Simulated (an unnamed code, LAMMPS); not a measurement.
# Glassy 38BaO-62TiO2 (mol %) (110 atoms): from LDA to hybrid functionals, part 3 of 3

What does exact exchange change in glassy 38BaO-62TiO2 (mol %) (110 atoms)?

unnamed code; Kohn-Sham DFT, PBE, PAW (set soft_2), plane waves.

The cell: 16 Ba, 26 Ti and 68 O. The quench rate of 20 K/ps far exceeds what a furnace or splat quench reaches. The starting topology of bonds comes from the classical model. Sampling is at Γ alone, for a cell whose shortest periodic width is 12 Å. Spin–orbit coupling is left out.

So far. Step 7 (Functional PBEsol): Forces differ from the reference by 84 meV/Å r.m.s., 11 % of their size; the pressure by -4.4 GPa and the gap by -0.0073 eV. Step 8 (With accuracy = "high" and hamiltonian.dispersion = …): Forces differ from the reference by 9.4 meV/Å r.m.s., 1.3 % of their size; the pressure by -2.2 GPa.

## (9) Cost against change

Each row is set against the plane-wave reference (Kohn-Sham DFT, PBE, PAW (set soft_2), plane waves; r.m.s. force component 0.751 eV/Å). Times are for 4 threads of Arm Neoverse V1, shared host. The reference's time includes grids, which some other runs skip.

```csv
run,"Δ force, r.m.s. (meV/Å)",share of r.m.s. force (%),Δ pressure (GPa),Δ gap (eV),cycles,time,host memory (GiB)
reference,-,-,-,-,12,56 s,2.6
functional HSE06,169,22.6,-4.14,1.48,28,18 min,6.0
functional r2SCAN (500 eV),71.3,9.50,-2.85,0.314,13,2 min,5.2
functional LDA,175,23.3,-8.29,-0.0519,13,53 s,2.5
functional PBEsol,84.2,11.2,-4.41,-0.0073,13,55 s,2.6
accuracy = "high" and hamiltonian.dispersion = "d3bj",9.42,1.26,-2.22,0,16,65 s,2.8
```

## (10) What the reference run shows

The comparisons rest on this run, so its electronic structure is set out here.

Neighbours are counted within 2.64 Å (O-Ti), 3.33 Å (O-Ba).

Length of the force by element and coordination:

```csv
element,coordination,atoms,mean length of the force (eV/Å),spread,least,most
Ba,all,16,0.883,0.280,0.545,1.48
Ba,6,1,1.21,0,1.21,1.21
Ba,7,4,0.921,0.283,0.545,1.22
Ba,8,7,0.830,0.288,0.571,1.48
Ba,9,4,0.855,0.234,0.560,1.16
O,all,68,1.27,0.541,0.189,2.34
O,2,3,1.04,0.564,0.253,1.53
O,3,21,1.26,0.521,0.275,2.18
O,4,34,1.26,0.540,0.189,2.34
O,5,9,1.48,0.529,0.327,2.15
O,6,1,0.792,0,0.792,0.792
Ti,all,26,1.16,0.538,0.252,2.76
Ti,4,6,1.12,0.441,0.317,1.61
Ti,5,14,1.09,0.548,0.419,2.76
Ti,6,6,1.35,0.559,0.252,2.04
```

Löwdin charges by element and coordination (they lack the spilled electrons, 0.061 e an atom on average):

```
element  coordination  atoms  mean charge (e)  spread   least    most
     Ba           all     16             1.77  0.0094    1.75    1.78
     Ba             6      1             1.75       0    1.75    1.75
     Ba             7      4             1.76  0.0117    1.75    1.78
     Ba             8      7             1.77  0.0087    1.76    1.78
     Ba             9      4             1.77  0.0042    1.76    1.77
      O           all     68           -0.794  0.0996   -1.04  -0.620
      O             2      3           -0.652  0.0397  -0.708  -0.620
      O             3     21           -0.715  0.0424  -0.781  -0.645
      O             4     34           -0.828  0.0775  -0.987  -0.698
      O             5      9           -0.870  0.0977  -0.995  -0.733
      O             6      1            -1.04       0   -1.04   -1.04
     Ti           all     26             1.24  0.0424    1.17    1.32
     Ti             4      6             1.22  0.0323    1.17    1.26
     Ti             5     14             1.25  0.0372    1.17    1.31
     Ti             6      6             1.27  0.0432    1.22    1.32
```

States in the cell by windows of 1 eV, zero at the Fermi level; the larger projections on atomic orbitals stand beside the total:

| from (eV) | to (eV) | total | O p | Ti d | Ba p |
| --- | --- | --- | --- | --- | --- |
| -14 | -13 | 21.2 | 0.4 | 0.1 | 20.2 |
| -13 | -12 | 55.8 | 1.4 | 0.3 | 52.9 |
| -12 | -11 | 19.0 | 0.6 | 0.1 | 17.8 |
| -11 | -6 | 0.0 | 0.0 | 0.0 | 0.0 |
| -6 | -5 | 64.4 | 45.0 | 15.5 | 0.3 |
| -5 | -4 | 107.9 | 81.2 | 20.5 | 0.8 |
| -4 | -3 | 99.9 | 83.0 | 11.2 | 0.8 |
| -3 | -2 | 91.4 | 81.8 | 5.5 | 0.6 |
| -2 | -1 | 44.3 | 41.3 | 1.6 | 0.2 |
| -1 | 1 | 0.0 | 0.0 | 0.0 | 0.0 |
| 1 | 2 | 40.8 | 4.1 | 32.3 | 0.0 |
| 2 | 3 | 86.4 | 12.0 | 56.4 | 0.1 |

The curve was stored every 0.100 eV, coarse against its broadening of 0.08 eV, so these counts are rough.

Between -26 and -14 eV lie 136 more states.

The stored curve holds about 640 of the 880 electrons; the rest, give or take the few that broadening carries across the Fermi level, lie in deeper levels below its range.

The levels nearest the highest filled one (over half full), pooled over k-points and spins:

```
level less the highest filled one (eV)  occupation
                                -0.294           2
                                -0.281           2
                                -0.181           2
                               -0.0999           2
                               -0.0823           2
                                     0           2
                                  2.34           0
                                  2.41           0
                                  2.44           0
                                  2.55           0
                                  2.62           0
                                  2.67           0
```

Electrostatic potential energy in the ac plane at fractional y = 0.322, with atoms of Ba and Ti and O within 0.2 Å of it. With pseudopotentials it is smooth inside the atoms' cores, unlike the true potential.

Values in eV, 13 rows by 16 columns, each cell a mean:
```
  9  11   8 -16 -29 -18   6   0 -12   9  -1 -24 -16 -10 -24   6
 12  13  11   7   0   5   7  -9 -18   0  -8   1   8   9   9  11
 11   7   0   6  11  12   8 -16 -26  -4  -4   7  10   5   3   8
  8 -13 -29 -13  10  13  12   5   1   9  11  12  10   5   3   8
 10  -1 -14 -10 -11  10  10 -18 -20  11  12   7   2  11  10  11
  9   8  10   0 -15   1 -12  -4   8  13  12   0 -10  11  11  11
 -7  -8   6  12  12   5 -10   0  11  13  11   5  -3   6   9   6
-14 -16   2  10  13  10   2  11  12  12  11   4  -6  -2  10   5
  6   5   8   9  11  12  10   2  -3   5  10  11  -1  -9  11  10
 12  12  10   9   9  10   3 -24 -30 -13   8  11  11  11  12  12
  8   8  12  10  10  10   5 -16 -23  -5   8 -12   0  12  12  12
 -8  -5  11   8   4   7   9   8   7  10   9 -15  -1  12  10   3
 -2   9   8 -12 -26 -15   8   0 -13  10   0 -22 -14   4  -2  -2
```
Columns run along a (11.9 Å; values clipped at the 3rd and 97th percentile), rows up along c (11.9 Å). Atoms in or near the plane, at fractional coordinates: Ba at (0.28, 0.98), Ba at (0.51, 0.24), Ti at (0.51, 0.83), Ti at (0.15, 0.71), Ti at (0.73, 0.99), O at (0.72, 0.15), O at (0.51, 0.00), O at (0.88, 0.97), O at (0.26, 0.60), O at (0.49, 0.65).

Valence density in the ac plane at fractional y = 0.322, with atoms of Ba and Ti and O within 0.2 Å of it. It is the smooth field of the valence electrons, not physical close to the nuclei.

Ten steps, logarithmic in the rise over the least value, from '0' (0.0 e/Å³) to '9' (9.0 e/Å³), each cell a mean:
```
100002455455323688632269985589852
000001355554212355422246653477642
000011123332112466434564311233310
000122111100013799755776310111100
001233211000013799744664210122210
112477521000001356422332101233321
334799852100012344211000001123222
333699754321024787421011221111112
222345568752125898521124564210001
111112479863334665310125776310000
111111356643566432100024665210000
233321122223576310000012343100001
455531000123554210000001344210012
455541000024664210000001345431113
344421000013443210000001357753112
122210000001222222210001257753100
000000000000013455531000134432000
000000001111124555553101112110000
111100011221125544553123432100000
344320011222123555542257763100001
577531001121101233211368874100013
566531112221101122111246653100124
543211245554212455421135652223334
321112455555323688632269985467643
```
Columns run along a (11.9 Å), rows up along c (11.9 Å). Atoms in or near the plane, at fractional coordinates: Ba at (0.28, 0.98), Ba at (0.51, 0.24), Ti at (0.51, 0.83), Ti at (0.15, 0.71), Ti at (0.73, 0.99), O at (0.72, 0.15), O at (0.51, 0.00), O at (0.88, 0.97), O at (0.26, 0.60), O at (0.49, 0.65).

Mean Löwdin charges: Ba +1.77, O -0.79, Ti +1.24 e (they miss 0.76 % of the electrons, so they add up to more than the cell's charge). The largest share in the top eV of filled states is O p (94 % of the projected weight), and in the lowest eV of empty states Ti d (85 % of the projected weight).

## (11) Structure statistics

Bonds and neighbours are counted at the geometry of the runs.

Density 4.47 g/cm³, 15.28 Å³ an atom.

g(r), total and by pair (bins of 0.2 Å):

```
r (Å)  total   O-O  O-Ti  O-Ba  Ti-Ti  Ti-Ba  Ba-Ba
 1.70   0.88  0.00  3.02  0.00   0.00   0.00   0.00
 1.90   2.62  0.00  8.94  0.00   0.00   0.00   0.00
 2.10   0.28  0.00  0.97  0.00   0.00   0.00   0.00
 2.30   0.08  0.00  0.28  0.00   0.00   0.00   0.00
 2.50   0.17  0.23  0.12  0.28   0.00   0.00   0.00
 2.70   1.97  3.62  0.32  2.73   0.00   0.00   0.00
 2.90   1.75  2.56  0.18  4.03   0.00   0.00   0.00
 3.10   1.04  1.60  0.16  1.88   0.84   0.00   0.00
 3.30   0.70  0.69  0.28  0.57   2.52   1.44   0.46
 3.50   0.97  0.76  0.61  0.56   3.09   2.59   2.09
 3.70   1.04  0.85  0.96  0.40   2.29   3.19   0.79
 3.90   0.99  0.70  1.39  0.49   1.17   2.00   1.42
 4.10   1.01  0.74  1.38  0.66   0.36   2.21   1.55
 4.30   1.08  0.59  1.69  0.85   0.86   1.66   1.98
 4.50   0.85  0.51  1.41  0.67   0.69   0.88   1.29
 4.70   1.02  1.06  1.11  1.08   0.72   0.44   1.17
 4.90   0.94  0.97  0.91  1.28   0.84   0.27   0.42
 5.10   1.10  1.25  0.90  1.52   0.61   0.37   1.21
 5.30   0.98  1.31  0.61  1.29   0.42   0.40   0.75
 5.50   1.03  1.31  0.67  1.33   0.79   0.37   1.03
 5.70   1.03  1.25  0.97  0.98   1.03   0.40   0.48
```

Bonds by pair of elements; cutoffs follow the first minimum of g(r), held within bounds set by covalent radii, and pairs that aren't listed don't count as bonded:

| pair A-B | cutoff (Å) | bonds | mean length (Å) | spread (Å) | shortest (Å) | B about A | A about B |
| --- | --- | --- | --- | --- | --- | --- | --- |
| O-Ti | 2.64 | 130 | 1.93 | 0.186 | 1.72 | 1.91 | 5 |
| O-Ba | 3.33 | 126 | 2.91 | 0.164 | 2.57 | 1.85 | 7.88 |

How many atoms have how many bonded neighbours:

```
element  mean  2   3   4   5  6  7  8  9
     Ba  7.88  0   0   0   0  1  4  7  4
      O  3.77  3  21  34   9  1  0  0  0
     Ti     5  0   0   6  14  6  0  0  0
```

Rings of the network by King's shortest-path rule, up to 12 atoms, one path for each pair of neighbours; H, halogens, alkali and alkaline-earth atoms are left out, and the last column divides by all other atoms, bonded or not:

| ring size (atoms) | rings | per network atom |
| --- | --- | --- |
| 4 | 8 | 0.085 |
| 6 | 15 | 0.16 |
| 8 | 24 | 0.255 |
| 10 | 24 | 0.255 |
| 12 | 20 | 0.213 |

First main peaks of g(r), for some of the pairs, lie near 2.8 Å (O-O), 1.9 Å (O-Ti), 2.9 Å (O-Ba), 3.4 Å (Ti-Ti), 3.6 Å (Ti-Ba) and 3.5 Å (Ba-Ba). Counting bonds as in the table, 44 % of Ba atoms have 8, 50 % of O atoms have 4 and 54 % of Ti atoms have 5 bonded neighbours. Rings of 8 and 10 atoms are the most common (26 % each of those counted); sizes run from 4 to 12, where the search stops.

A closer look about O80, which has 2 bonded neighbours where the commonest count for O is 4: 8 atoms, nearest first, numbered in the order of the input, with positions taken from that point.

```csv
atom,x,y,z,distance (Å),bonds,Löwdin charge (e),Fx,Fy,Fz (eV/Å)
O80,0.00,0.00,0.00,0.00,2,-0.62,0.16,0.74,1.33
Ti29,0.32,-1.73,-0.14,1.77,4,1.20,-1.21,0.75,-0.15
Ti36,-0.52,1.21,-1.32,1.86,4,1.26,0.51,-1.22,-0.54
O57,-0.56,-0.05,-2.59,2.65,3,-0.75,-0.46,-0.44,-1.18
O64,-2.08,1.76,-0.54,2.77,3,-0.73,-1.37,0.63,0.42
O96,-1.33,-2.50,-0.20,2.84,4,-0.72,0.59,-0.98,-1.06
O69,1.28,-1.96,-1.61,2.84,4,-0.80,1.12,-1.19,-1.03
O61,0.65,2.53,-1.30,2.92,3,-0.75,0.01,1.56,0.23
```

The column of bonds counts only the pairs O-Ti within 2.64 Å, O-Ba within 3.33 Å; other neighbours, such as metal atoms beside each other in a compound, aren't counted, and periodic images can show an atom twice.

## (12) What came out

```
free energy per atom                             : -1808.4025 eV/atom
pressure                                         : 2.673 GPa
r.m.s. force component                           : 0.7506 eV/Å
gap (highest filled to lowest empty level) : 2.338 eV
wall time of the 6 DFT runs                      : 24 min
```

**Reading.** In order of size, the gap is 2.29 eV (LDA), 2.33 eV (PBEsol), 2.34 eV (PBE), 2.65 eV (r2SCAN) and 3.82 eV (HSE06). Among the changes of functional, dispersion, potentials or spin set against this reference that can be judged, functional LDA moves the forces most, by 175 meV/Å r.m.s. (23 %). Left aside here: accuracy = "high" and hamiltonian.dispersion = "d3bj" (9.4 meV/Å). The gap changes by +1.48 eV with HSE06.

Filled and empty levels are parted by 2.34 eV (at Γ alone); a semilocal functional tends to put such gaps too low. In a disordered cell it changes from sample to sample, and tail or defect levels can set it. Counting bonds as in the table, 44 % of Ba atoms have 8, 50 % of O atoms have 4 and 54 % of Ti atoms have 5 bonded neighbours.

Caveats: The geometry was minimised with a classical potential after classical dynamics and isn't relaxed at this level: its force components are 0.75 eV/Å r.m.s. The pressure of 2.7 GPa belongs to a cell and atoms that aren't relaxed at this level.

[Logs are printed without paths, hosts, clocks, repeated set-up lines and the standing remarks that a program may print on its own settings, such as how far it seeks lower states.]

[Hosts, paths, dates, database ids (printed as entryN), source tags and the programs' standing remarks are cut or masked in the printed files.]
